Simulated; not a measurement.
# NbC/SiC/NbC: predicting the conductance of a thicker barrier

Set-up. Plane waves with PAW datasets, PBE. Interfaces are relaxed in a short slab (with D3(BJ) where the barrier is layered), set between ideal electrode layers that go on as semi-infinite leads, and the zero-bias conductance G at 300 K comes from T(E) on a typed mesh. The error is the largest of the program's estimates from energy step, mesh, the leads' potential steps and neutrality; its separate bound for narrow resonances between the energies solved isn't counted and can be far larger. The lower electrode is NbC (rock salt 111), the upper NbC (rock salt 111) and the barrier SiC (zinc blende 111), on a net of side 3.14 Å; d is the distance between the electrodes' last planes.

The runs shown:

| planes in the barrier | d (Å) | G (S/m²) | error (%) | lead step (meV) |
| --- | --- | --- | --- | --- |
| 4 | 7.77 | 1.79e14 | 62 | 40 |
| 6 | 10.29 | 1.22e14 | 75 | 38 |
| 8 | 12.81 | 5.54e13 | 86 | 38 |
| 10 | 15.32 | 2.26e13 | 88 | 38 |

Task: A further run has 12 planes, d = 17.84 Å. Fit G ∝ exp(−βd) to the rows shown and predict its conductance.

A: Take y = ln G: 32.82, 32.43, 31.65 and 30.75. The means are d = 11.55 Å and y = 31.91; Σ(Δd Δy) = −8.80 and Σ(Δd)² = 31.68, so the slope is −0.278 Å⁻¹ (β = 0.278 Å⁻¹). At d = 17.84 Å, y = 31.91 − 0.278 × 6.29 = 30.16, or G = 1.26e13 S/m².

What the calculation gave: The run gave 3.60e12 S/m², with an error estimate of 108 % and a lead step of 38 meV. The prediction is 3.5 times that, too high by a factor of 3.5. Step by step the slopes are 0.15, 0.31, 0.36 and 0.73 Å⁻¹, rising with thickness. How much of this is a real bend and how much error of the rows wasn't traced.

Caveats: The interfaces are ideal, one cell wide, strained to a common net and relaxed from one registry with their symmetry kept. PBE's gaps are too small, so true decay constants are likely larger where the Fermi level lies deep in a gap. No spin-orbit coupling, phonons, disorder or image charges enter. The rows shown are chosen by tests on error estimates (under 100 to 120 %), lead steps (under 150 meV, though the program warns over 25), intact interfaces and, for fits, a steady trend in the rows shown; the data set holds 414 series of this kind, and not all pass.

Wall times in the study that this comes from, which may hold more runs than are used here (PBE, cutoff 420 eV), all on 4 threads of Arm Neoverse V2, shared host:

| run | formula | atoms | k-mesh | wall time |
| --- | --- | --- | --- | --- |
| cell relaxation | NbC | 6 | 12×12×4 | 7.5 s |
| relaxation of atoms | Nb4Si3C7 | 14 | 8×8×1 | 17 s |
| SCF and transmission | Nb8SiC8 | 34 | 12×12×1 | 2.2 min |
| SCF and transmission | Nb16Si3C17 | 36 | 12×12×1 | 2.7 min |
| SCF and transmission | Nb8Si2C9 | 38 | 12×12×1 | 2.7 min |
| SCF and transmission | Nb16Si5C19 | 40 | 12×12×1 | 3 min |
| SCF and transmission | Nb8Si3C10 | 42 | 12×12×1 | 3.3 min |
